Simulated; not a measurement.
Records of electronic-structure calculations.

```
Simulated STM of Fe monolayer on Ir(100), started antiferromagnetic
1.0
     3.84000    0.00000    0.00000
     0.00000    3.84000    0.00000
     0.00000    0.00000   24.60647
Ir Fe
8 2
Direct
  0.00000 0.00000 0.34544
  0.50000 0.50000 0.34544
  0.00000 0.50000 0.42347
  0.50000 0.00000 0.42347
  0.00000 0.00000 0.50197
  0.50000 0.50000 0.50197
  0.00000 0.50000 0.58363
  0.50000 0.00000 0.58363
  0.00000 0.00000 0.65104
  0.50000 0.50000 0.65104
# method: plane-wave DFT, PBE, built-in PAW; Tersoff-Hamann images (and 1 further level or step)
# program: unnamed code
# settings of one run: cutoff 420 eV, 16×16×1 k-mesh, Fermi-Dirac occupations, smearing width 0.05 eV, collinear spin, surface Fe monolayer on Ir(100), started antiferromagnetic, biases (-0.2, -0.7, -1.5, 0.2, 0.7, 1.5) V, heights (3, 4.5) Å, starting moments 0 0 0 0 0 0 0 0 3 -3 μB
# cost: 4 runs, 7.9 min in all on 4 threads of Arm Neoverse V2, shared host (the runs of this entry)
# notes: The run is spin-polarised, with a total moment of 0.00 μB a cell (absolute 6.42). The program’s warnings: published levels not confirmed and xc potential rough in thin density. The in-plane cell was held at the value typed in, not relaxed. Spin-orbit coupling is left out, which matters for the bands of elements this heavy.
# work function: 4.36 eV
# filled states, sample bias -0.2 V, setpoint the mean density at 3 Å: corrugation 0.085 Å, highest over Fe
# filled states, sample bias -0.2 V, setpoint the mean density at 4.5 Å: corrugation 0.021 Å, highest over Fe
# filled states, sample bias -0.7 V, setpoint the mean density at 3 Å: corrugation 0.062 Å, highest over Fe
# filled states, sample bias -0.7 V, setpoint the mean density at 4.5 Å: corrugation 0.017 Å, highest over Fe
# filled states, sample bias -1.5 V, setpoint the mean density at 3 Å: corrugation 0.030 Å, highest over Fe
# filled states, sample bias -1.5 V, setpoint the mean density at 4.5 Å: corrugation 0.0090 Å, too flat to name a site
# empty states, sample bias +0.2 V, setpoint the mean density at 3 Å: corrugation 0.058 Å, highest over Fe
# empty states, sample bias +0.2 V, setpoint the mean density at 4.5 Å: corrugation 0.011 Å, highest over Fe
# empty states, sample bias +0.7 V, setpoint the mean density at 3 Å: corrugation 0.068 Å, highest over Fe
# empty states, sample bias +0.7 V, setpoint the mean density at 4.5 Å: corrugation 0.012 Å, highest over Fe
# empty states, sample bias +1.5 V, setpoint the mean density at 3 Å: corrugation 0.097 Å, highest over Fe
# empty states, sample bias +1.5 V, setpoint the mean density at 4.5 Å: corrugation 0.016 Å, highest over Fe
```

[Logs are printed without paths, hosts, clocks, repeated set-up lines and the standing remarks that a program may print on its own settings, such as how far it seeks lower states.]

[Hosts, paths, dates, database ids (printed as entryN), source tags and the programs' standing remarks are cut or masked in the printed files.]
